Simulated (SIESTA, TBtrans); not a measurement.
# two Ta(100) faces with their outer planes 2.6 Å apart: electron transport, first of a series, part 3 of 3

Aim: the trend of the conductance over a series that starts from two Ta(100) faces with their outer planes 2.6 Å apart. The current runs along the third cell vector; the first and last atoms are layers of the leads.

SIESTA 5.4.2 and TBtrans 5.4.2; PBE, numerical atomic orbitals (DZP), PseudoDojo norm-conserving files converted to PSML; Green functions with half-infinite leads (the session's first sound run).

So far, conductance (G₀): step 4 (T(E) at 0 V, case gap 2.6 Å) 1.01; step 6 (another cell, case gap 3.1 Å) 0.733; step 8 (another cell, case gap 3.6 Å) 0.507. Also open channels of the lead: 2.56 in steps 4, 6 and 8.

### 10. Transmission at zero bias, case gap 4.1 Å

This step: PBE, numerical atomic orbitals (DZP), PseudoDojo norm-conserving files converted to PSML; Hamiltonian of the periodic cell between leads' self-energies (TBtrans 5.4.2).

TBT.fdf reads:

```
TS.Voltage 0 eV
TBT.HS DEV.TSHS
%block TBT.k
  16 0 0 0.0
  0 16 0 0.0
  0 0 1 0.0
%endblock TBT.k
%block TBT.Contour.line
  from -1.02 eV to 1.02 eV
  delta 0.04 eV
  method mid-rule
%endblock TBT.Contour.line
TBT.T.Bulk true
TBT.DOS.Gf true
TBT.T.Eig 0
TBT.Elecs.Eta 0.0001 eV
%include DEV.fdf
```

Run with:

```console
$ OMP_NUM_THREADS=1 mpirun -n 4 tbtrans TBT.fdf > s3.tbt0.out
```

The log of the run:

```text
[set-up: chosen lines alone; mixer, timer, moment and ruler lines and repeats of a warning are left out throughout]
                           *  WELCOME TO TBtrans  *
reinit: Reading from file TBT.fdf
reinit: System Label: DEV
tbt: Number of transport k-points = 130
tbt: Electronic temperature (reference)             =  300.0000 K
tbt: No applied bias
tbt:           >> Electrodes <<
tbt: >> Left
tbt:   Chemical shift                               =    0.000000 eV
tbt:   Electronic temperature                       =  300.000000 K
[...]
tbt:   Chemical shift                               =    0.000000 eV
tbt:   Electronic temperature                       =  300.000000 K
tbt:   Electrode self-energy imaginary Eta          =  0.1000E-03 eV
ts:              >> TBtrans contour <<
 Left principal cell is perfect!
 Right principal cell is perfect!
Region (4): [A]-device
  [ 5 -- 8 ]
  [ 1 -- 4 ]
  [ 5 -- 7 ]
  [ 9 -- 12 ]
  [ 6 -- 8 ]
Region (3): [TRI] device region
tbt: [memory] sum of electrode and sparse: 8.468 MB
tbt: Estimated file size of DEV.TBT.nc: 5.850 MB
[...]
Currents (ensure entire Fermi function window):
Left -> Right, V [V] / I [A]:  0.00000     V /  0.00000     A
Left -> Right, V [V] / P [W]:  0.00000     V /  0.00000     W
```

Wall time 86 s (4 MPI ranks of Arm Neoverse V2, shared host); peak memory 0.2 GiB.

One spin. Table of transmission by energy, zero at the Fermi level:

```tsv
energy (eV)	transmission
-1.000	0.313
-0.920	0.267
-0.800	0.245
-0.720	0.240
-0.600	0.226
-0.520	0.232
-0.440	0.235
-0.400	0.322
-0.320	0.308
-0.240	0.354
-0.160	0.363
-0.040	0.381
0.000	0.368
0.040	0.375
0.160	0.396
0.240	0.496
0.280	0.501
0.320	0.500
0.440	0.359
0.520	0.244
0.600	0.172
0.720	0.140
0.800	0.174
0.920	0.214
1.000	0.209
```

The conductance is 0.373 G0, 0.37 times that of the case gap 2.6 Å. Per area that is a resistance of 0.00381 Ω µm², or 3.26 fΩ m² once the contact resistance of the lead's 2.557 channels (thermal mean) is taken off.

### 11. The junction at zero bias, case gap 4.6 Å

This step: PBE, numerical atomic orbitals (DZP), PseudoDojo norm-conserving files converted to PSML; periodic run of the junction (SIESTA 5.4.2).

Changed here: gap 4.6 Å.

DEV.fdf reads:

```
SystemLabel DEV
NumberOfAtoms 12
NumberOfSpecies 1
%block ChemicalSpeciesLabel
  1 73 Ta
%endblock ChemicalSpeciesLabel
LatticeConstant 1.0 Ang
%block LatticeVectors
  3.320000 0.000000 0.000000
  0.000000 3.320000 0.000000
  0.000000 0.000000 22.860000
%endblock LatticeVectors
AtomicCoordinatesFormat Ang
%block AtomicCoordinatesAndAtomicSpecies
  0.000000 0.000000 0.830000 1
  1.660000 1.660000 2.490000 1
  0.000000 0.000000 4.150000 1
  1.660000 1.660000 5.810000 1
  0.000000 0.000000 7.470000 1
  1.660000 1.660000 9.130000 1
  0.000000 0.000000 13.730000 1
  1.660000 1.660000 15.390000 1
  0.000000 0.000000 17.050000 1
  1.660000 1.660000 18.710000 1
  0.000000 0.000000 20.370000 1
  1.660000 1.660000 22.030000 1
%endblock AtomicCoordinatesAndAtomicSpecies
XC.Functional GGA
XC.Authors PBE
PAO.BasisSize DZP
PAO.EnergyShift 0.01 Ry
PAO.SplitNorm 0.15
Mesh.Cutoff 300 Ry
ElectronicTemperature 300 K
Spin non-polarized
MaxSCFIterations 200
SCF.MustConverge true
SCF.DM.Tolerance 0.0001
SCF.H.Tolerance 0.001 eV
SCF.Mixer.Method Pulay
SCF.Mixer.Weight 0.05
SCF.Mixer.History 10
WriteMullikenPop 1
%block kgrid.MonkhorstPack
  8 0 0 0.0
  0 8 0 0.0
  0 0 2 0.0
%endblock kgrid.MonkhorstPack
%block TS.Elecs
  Left
  Right
%endblock TS.Elecs
%block TS.Elec.Left
  HS ELEC.TSHS
  DM-init bulk
  chemical-potential Left
  semi-inf-direction -A3
  electrode-position 1
  bulk true
  Eta 0.0001 eV
  Out-of-core true
  tbt.Out-of-core false
%endblock TS.Elec.Left
%block TS.Elec.Right
  HS ELEC.TSHS
  DM-init bulk
  chemical-potential Right
  semi-inf-direction +A3
  electrode-position end -1
  bulk true
  Eta 0.0001 eV
  Out-of-core true
  tbt.Out-of-core false
%endblock TS.Elec.Right
%block TS.ChemPots
  Left
  Right
%endblock TS.ChemPots
%block TS.ChemPot.Left
  mu V/2
  contour.eq
    begin
      C-Left
      T-Left
    end
%endblock TS.ChemPot.Left
%block TS.Contour.C-Left
  part circle
  from -90.0 eV + V/2 to -10 kT + V/2
  points 40
  method g-legendre
%endblock TS.Contour.C-Left
%block TS.Contour.T-Left
  part tail
  from prev to inf
  points 10
  method g-fermi
%endblock TS.Contour.T-Left
%block TS.ChemPot.Right
  mu -V/2
  contour.eq
    begin
      C-Right
      T-Right
    end
%endblock TS.ChemPot.Right
%block TS.Contour.C-Right
  part circle
  from -90.0 eV - V/2 to -10 kT - V/2
  points 40
  method g-legendre
%endblock TS.Contour.C-Right
%block TS.Contour.T-Right
  part tail
  from prev to inf
  points 10
  method g-fermi
%endblock TS.Contour.T-Right
TS.Elecs.Neglect.Principal true
TS.Contours.Eq.Pole 2.5 eV
%block TS.Contours.nEq
  neq
%endblock TS.Contours.nEq
%block TS.Contour.nEq.neq
  part line
  from -|V|/2 - 5 kT to |V|/2 + 5 kT
  delta 0.02 eV
  method mid-rule
%endblock TS.Contour.nEq.neq
Diag.ParallelOverK true
SaveElectrostaticPotential true
DM.UseSaveDM true
SolutionMethod diagon
TS.HS.Save true
```

Run with:

```console
$ OMP_NUM_THREADS=1 mpirun -n 4 siesta DEV.fdf > s4.scf0.out
```

The log of the run:

```text
[...]
initatomlists: Number of atoms, orbitals, and projectors:     12   228   384
siesta: k-grid: Number of k-points = 77
Attempting to read DM from file... Failed...
InitMesh: MESH = 36 x 36 x 240 = 311040
[...]
iscf     Eharris(eV)        E_KS(eV)     FreeEng(eV)     dDmax    Ef(eV) dHmax(eV)
[...]
scf:   26   -21245.478789   -21245.478798   -21245.509810  0.000081 -3.293464  0.003315
   scf:   27   -21245.478811   -21245.478804   -21245.509811  0.000108 -3.293696  0.001803
   scf:   28   -21245.478812   -21245.478808   -21245.509812  0.000062 -3.293727  0.001006
   scf:   29   -21245.478807   -21245.478808   -21245.509812  0.000011 -3.293737  0.000723
[...]
SCF Convergence by DM+H criterion
max |DM_out - DM_in|         :     0.0000109072
max |H_out - H_in|      (eV) :     0.0007228127
SCF cycle converged after 29 iterations
siesta:         Total =  -21245.478808
siesta:         Fermi =      -3.293737
Job completed
```

Elapsed: 55 s, on 4 MPI ranks; peak memory 0.93 GiB.

Counted from each run's Fermi level, the end layer's on-site energies lie 0.013 eV from those of the bulk electrode, a small step on average. The largest force on an atom between the electrode layers is 1.2 eV/Å, so this geometry lies well off its minimum at this level.

### 12. Transmission at zero bias, case gap 4.6 Å

This step: PBE, numerical atomic orbitals (DZP), PseudoDojo norm-conserving files converted to PSML; Hamiltonian of the periodic cell between leads' self-energies (TBtrans 5.4.2).

TBT.fdf is that of step 10.

Run with:

```console
$ OMP_NUM_THREADS=1 mpirun -n 4 tbtrans TBT.fdf > s4.tbt0.out
```

The log of the run:

```text
[set-up: chosen lines alone; mixer, timer, moment and ruler lines and repeats of a warning are left out throughout]
                           *  WELCOME TO TBtrans  *
reinit: Reading from file TBT.fdf
reinit: System Label: DEV
tbt: Number of transport k-points = 130
tbt: Electronic temperature (reference)             =  300.0000 K
tbt: No applied bias
tbt:           >> Electrodes <<
tbt: >> Left
tbt:   Chemical shift                               =    0.000000 eV
tbt:   Electronic temperature                       =  300.000000 K
[...]
tbt:   Chemical shift                               =    0.000000 eV
tbt:   Electronic temperature                       =  300.000000 K
tbt:   Electrode self-energy imaginary Eta          =  0.1000E-03 eV
ts:              >> TBtrans contour <<
 Left principal cell is perfect!
 Right principal cell is perfect!
Region (4): [A]-device
  [ 5 -- 8 ]
  [ 1 -- 4 ]
  [ 5 -- 6 ]
  [ 9 -- 12 ]
  [ 7 -- 8 ]
Region (3): [TRI] device region
tbt: [memory] sum of electrode and sparse: 8.341 MB
tbt: Estimated file size of DEV.TBT.nc: 5.850 MB
[...]
Currents (ensure entire Fermi function window):
Left -> Right, V [V] / I [A]:  0.00000     V /  0.00000     A
Left -> Right, V [V] / P [W]:  0.00000     V /  0.00000     W
```

Elapsed: 80 s, on 4 MPI ranks; peak memory 0.2 GiB.

One spin. Table of transmission by energy, zero at the Fermi level:

```tsv
energy (eV)	transmission
-1.000	0.206
-0.960	0.245
-0.920	0.276
-0.880	0.259
-0.840	0.214
-0.800	0.222
-0.720	0.181
-0.680	0.176
-0.640	0.161
-0.560	0.153
-0.520	0.124
-0.440	0.150
-0.400	0.188
-0.360	0.182
-0.280	0.186
-0.240	0.204
-0.200	0.215
-0.120	0.227
-0.080	0.227
-0.040	0.254
0.000	0.240
0.040	0.253
0.080	0.256
0.120	0.265
0.200	0.302
0.240	0.397
0.280	0.370
0.360	0.422
0.400	0.351
0.440	0.296
0.520	0.306
0.560	0.231
0.640	0.169
0.680	0.177
0.720	0.171
0.800	0.197
0.840	0.220
0.880	0.259
0.960	0.248
1.000	0.247
```

The conductance is 0.247 G0, 0.24 times that of the case gap 2.6 Å. Per area that is a resistance of 0.00577 Ω µm², or 5.21 fΩ m² once the contact resistance of the lead's 2.557 channels (thermal mean) is taken off.

### 13. The junction at zero bias, case gap 5.2 Å

This step: PBE, numerical atomic orbitals (DZP), PseudoDojo norm-conserving files converted to PSML; periodic run of the junction (SIESTA 5.4.2).

Changed here: gap 5.2 Å.

DEV.fdf: that of step 11 with these lines changed.

```diff
@@ -10,3 +10,3 @@
   0.000000 3.320000 0.000000
-  0.000000 0.000000 22.860000
+  0.000000 0.000000 23.460000
 %endblock LatticeVectors
@@ -20,8 +20,8 @@
   1.660000 1.660000 9.130000 1
-  0.000000 0.000000 13.730000 1
-  1.660000 1.660000 15.390000 1
-  0.000000 0.000000 17.050000 1
-  1.660000 1.660000 18.710000 1
-  0.000000 0.000000 20.370000 1
-  1.660000 1.660000 22.030000 1
+  0.000000 0.000000 14.330000 1
+  1.660000 1.660000 15.990000 1
+  0.000000 0.000000 17.650000 1
+  1.660000 1.660000 19.310000 1
+  0.000000 0.000000 20.970000 1
+  1.660000 1.660000 22.630000 1
 %endblock AtomicCoordinatesAndAtomicSpecies
```

Run with:

```console
$ OMP_NUM_THREADS=1 mpirun -n 4 siesta DEV.fdf > s5.scf0.out
```

The log of the run:

```text
[...]
initatomlists: Number of atoms, orbitals, and projectors:     12   228   384
siesta: k-grid: Number of k-points = 77
Attempting to read DM from file... Failed...
InitMesh: MESH = 36 x 36 x 250 = 324000
[...]
iscf     Eharris(eV)        E_KS(eV)     FreeEng(eV)     dDmax    Ef(eV) dHmax(eV)
[...]
scf:   23   -21245.080894   -21245.080964   -21245.112972  0.000816 -3.230179  0.001276
   scf:   24   -21245.080966   -21245.080965   -21245.112972  0.000013 -3.230206  0.001425
   scf:   25   -21245.080994   -21245.080980   -21245.112973  0.000166 -3.230305  0.000342
   scf:   26   -21245.080980   -21245.080980   -21245.112973  0.000009 -3.230322  0.000403
[...]
SCF Convergence by DM+H criterion
max |DM_out - DM_in|         :     0.0000089558
max |H_out - H_in|      (eV) :     0.0004030872
SCF cycle converged after 26 iterations
siesta:         Total =  -21245.080980
siesta:         Fermi =      -3.230322
Job completed
```

Elapsed: 49 s, on 4 MPI ranks; peak memory 0.93 GiB.

Counted from each run's Fermi level, the end layer's on-site energies lie 0.012 eV from those of the bulk electrode, a small step on average. The largest force on an atom between the electrode layers is 1.3 eV/Å, so this geometry lies well off its minimum at this level.

### 14. Transmission at zero bias, case gap 5.2 Å

This step: PBE, numerical atomic orbitals (DZP), PseudoDojo norm-conserving files converted to PSML; Hamiltonian of the periodic cell between leads' self-energies (TBtrans 5.4.2).

TBT.fdf is that of step 12.

Run with:

```console
$ OMP_NUM_THREADS=1 mpirun -n 4 tbtrans TBT.fdf > s5.tbt0.out
```

The log of the run:

```text
[set-up: chosen lines alone; mixer, timer, moment and ruler lines and repeats of a warning are left out throughout]
                           *  WELCOME TO TBtrans  *
reinit: Reading from file TBT.fdf
reinit: System Label: DEV
tbt: Number of transport k-points = 130
tbt: Electronic temperature (reference)             =  300.0000 K
tbt: No applied bias
tbt:           >> Electrodes <<
tbt: >> Left
tbt:   Chemical shift                               =    0.000000 eV
tbt:   Electronic temperature                       =  300.000000 K
[...]
tbt:   Chemical shift                               =    0.000000 eV
tbt:   Electronic temperature                       =  300.000000 K
tbt:   Electrode self-energy imaginary Eta          =  0.1000E-03 eV
ts:              >> TBtrans contour <<
 Left principal cell is perfect!
 Right principal cell is perfect!
Region (4): [A]-device
  [ 5 -- 8 ]
  [ 1 -- 4 ]
  [ 5 -- 6 ]
  [ 9 -- 12 ]
  [ 7 -- 8 ]
Region (3): [TRI] device region
tbt: [memory] sum of electrode and sparse: 8.307 MB
tbt: Estimated file size of DEV.TBT.nc: 5.850 MB
[...]
Currents (ensure entire Fermi function window):
Left -> Right, V [V] / I [A]:  0.00000     V /  0.00000     A
Left -> Right, V [V] / P [W]:  0.00000     V /  0.00000     W
```

Run time: 78 s. Hardware: 4 MPI ranks; peak memory 0.22 GiB.

One spin. The transmission by energy, zero at the Fermi level:

```tsv
energy (eV)	transmission
-1.000	0.0449
-0.960	0.0515
-0.880	0.122
-0.840	0.114
-0.800	0.0901
-0.720	0.118
-0.680	0.136
-0.640	0.138
-0.560	0.165
-0.520	0.147
-0.440	0.0756
-0.400	0.0684
-0.360	0.0752
-0.280	0.0565
-0.240	0.0657
-0.200	0.0717
-0.120	0.0806
-0.080	0.0828
-0.040	0.104
0.000	0.0886
0.040	0.105
0.080	0.105
0.120	0.105
0.200	0.112
0.240	0.122
0.280	0.147
0.360	0.199
0.400	0.150
0.440	0.139
0.520	0.193
0.560	0.173
0.640	0.157
0.680	0.168
0.720	0.178
0.800	0.216
0.840	0.228
0.880	0.253
0.960	0.258
1.000	0.267
```

The conductance is 0.0965 G0, 0.096 times that of the case gap 2.6 Å. Per area that is a resistance of 0.0147 Ω µm².

### 15. Side by side

The runs compared:

```tsv
case	conductance (G₀)
gap 2.6 Å	1.007
gap 3.1 Å	0.7328
gap 3.6 Å	0.5073
gap 4.1 Å	0.3730
gap 4.6 Å	0.2466
gap 5.2 Å	0.09650
```

The runs together. Transmission against energy, zero at the Fermi level:

```tsv
energy (eV)	gap 2.6 Å	gap 3.1 Å	gap 3.6 Å	gap 4.1 Å	gap 4.6 Å	gap 5.2 Å
-1.000	0.623	0.573	0.415	0.313	0.206	0.0449
-0.920	0.656	0.557	0.422	0.267	0.276	0.0631
-0.800	0.682	0.528	0.379	0.245	0.222	0.0901
-0.680	0.811	0.570	0.350	0.233	0.176	0.136
-0.600	0.805	0.549	0.345	0.226	0.147	0.125
-0.520	0.868	0.570	0.343	0.232	0.124	0.147
-0.400	1.08	0.670	0.435	0.322	0.188	0.0684
-0.320	1.16	0.738	0.467	0.308	0.176	0.0613
-0.280	1.14	0.729	0.504	0.351	0.186	0.0565
-0.200	1.13	0.743	0.524	0.356	0.215	0.0717
-0.120	1.08	0.748	0.512	0.366	0.227	0.0806
0.000	0.991	0.734	0.504	0.368	0.240	0.0886
0.120	0.874	0.725	0.537	0.381	0.265	0.105
0.200	0.838	0.691	0.579	0.424	0.302	0.112
0.280	0.815	0.636	0.622	0.501	0.370	0.147
0.400	0.788	0.616	0.458	0.428	0.351	0.150
0.520	0.658	0.388	0.250	0.244	0.306	0.193
0.600	0.628	0.302	0.145	0.172	0.204	0.175
0.680	0.528	0.184	0.0988	0.129	0.177	0.168
0.800	0.377	0.164	0.162	0.174	0.197	0.216
0.920	0.350	0.152	0.200	0.214	0.240	0.247
1.000	0.348	0.175	0.217	0.209	0.247	0.267
```

### 16. Trend over the series

This step: conductance over a series of junctions (SIESTA post-processed).

The members are gathered to read the trend.

Table of conductance by gap:

```tsv
gap (Å)	conductance (G0 = 2e²/h, a cell)
2.60	1.01
3.10	0.733
3.60	0.507
4.10	0.373
4.60	0.247
5.20	0.0965
```

### 17. The electrode run with other settings

This step: PBE, numerical atomic orbitals (6-31G), PseudoDojo norm-conserving files converted to PSML; periodic bulk run (SIESTA 5.4.2).

System of this step: principal layer of the lead. The cell holds 4 atoms: 4 Ta. Its edges and angles: a = 3.320 Å, b = 3.320 Å, c = 6.640 Å, α = 90.0°, β = 90.0°, γ = 90.0°. The structure's axis is c.

ELEC.fdf reads:

```
SystemLabel ELEC
NumberOfAtoms 4
NumberOfSpecies 1
%block ChemicalSpeciesLabel
  1 73 Ta
%endblock ChemicalSpeciesLabel
LatticeConstant 1.0 Ang
%block LatticeVectors
  3.320000 0.000000 0.000000
  0.000000 3.320000 0.000000
  0.000000 0.000000 6.640000
%endblock LatticeVectors
AtomicCoordinatesFormat Ang
%block AtomicCoordinatesAndAtomicSpecies
  0.000000 0.000000 0.830000 1
  1.660000 1.660000 2.490000 1
  0.000000 0.000000 4.150000 1
  1.660000 1.660000 5.810000 1
%endblock AtomicCoordinatesAndAtomicSpecies
XC.Functional GGA
XC.Authors PBE
PAO.BasisSize 6-31G
PAO.EnergyShift 0.01 Ry
PAO.SplitNorm 0.15
Mesh.Cutoff 300 Ry
ElectronicTemperature 300 K
Spin non-polarized
MaxSCFIterations 50
SCF.MustConverge true
SCF.DM.Tolerance 0.0001
SCF.H.Tolerance 0.001 eV
SCF.Mixer.Method Pulay
SCF.Mixer.Weight 0.05
SCF.Mixer.History 10
WriteMullikenPop 1
%block kgrid.MonkhorstPack
  8 0 0 0.0
  0 8 0 0.0
  0 0 14 0.0
%endblock kgrid.MonkhorstPack
Diag.ParallelOverK true
TS.HS.Save true
TS.DE.Save true
```

Run with:

```console
$ OMP_NUM_THREADS=1 mpirun -n 4 siesta ELEC.fdf > s0.v0.lead.out
```

The log of the run:

```text
[citations, the echo of the input, basis dumps, timers and the abort block are left out]
Parallelisations: MPI
NetCDF support
NetCDF-4 support
Lua support
DFT-D3 support

Runtime information:

                           ***********************
                           *  WELCOME TO SIESTA  *
                           ***********************

 NOTE: Siesta V5 introduces some new defaults for basis-set generation
 NOTE: which might lead to slightly different numerical results.
 NOTE: Please see the manual for full details and compatibility measures.

reinit: Reading from file ELEC.fdf

reinit: -----------------------------------------------------------------------
reinit: System Name:
reinit: -----------------------------------------------------------------------
reinit: System Label: ELEC
reinit: -----------------------------------------------------------------------

initatom: Reading input for the pseudopotentials and atomic orbitals ----------
Species number:   1 Atomic number:   73 Label: Ta

size_name: Incorrect basis-size option specified, active options are:
  SZ or MINIMAL
  SZP, SZSP, SZ1P, SZP1
  DZ
  DZP, DZSP, DZP1, DZ1P or STANDARD
  DZDP, DZP2, DZ2P
  TZ
  TZP, TZSP, TZP1, TZ1P
  TZDP, TZP2, TZ2P
  TZTP, TZP3, TZ3P

stopping program
stopping program
Stopping Program from Node:    0
Stopping Program from Node:    0
```

It took 0.57 s on 4 MPI ranks; peak memory 0.23 GiB.

The program refused the input before any cycle.

The fault put into the input: an unknown basis size (basis = "6-31G").

The program knows SZ, DZ, TZ and their polarised forms alone.

### 18. Summary of results

```yaml
conductance_gap_2p6_a: 1.01 G₀
conductance_gap_5p2_a: 0.0965 G₀
```

What this shows: The conductance goes from 1.01 to 0.0965 G0 as the gap goes from 2.6 to 5.2 Å, falling at every step. At the widest gap some transverse wave vectors still pass with T up to 0.98, so this is not plain tunnelling and no barrier height is read from it. In the case gap 2.6 Å the junction passes 39 % of what the lead's channels allow. The geometry stands as built, unrelaxed; at zero bias the first case bears forces up to 1.1 eV/Å on atoms away from the electrode layers. In the case gap 5.2 Å T(E) doesn't run one way near the Fermi level; it lies from 0.083 to 0.11 within 0.08 eV. The transverse mesh and the energy step were not refined, so the conductance is not shown to be converged. Spin-orbit coupling is left out. Of the session's 20 records, 5 are not shown: repeated electrode runs and relaxations, cycles of the same form as earlier ones, some side tests of settings, or summaries that rest on unsound runs.

[Logs are printed without paths, hosts, clocks, repeated set-up lines and the standing remarks that a program may print on its own settings, such as how far it seeks lower states.]

[Hosts, paths, dates, database ids (printed as entryN), source tags and the programs' standing remarks are cut or masked in the printed files.]

[The hand estimate by Mott's formula is printed only where it lies within 25 % of the full integral.]
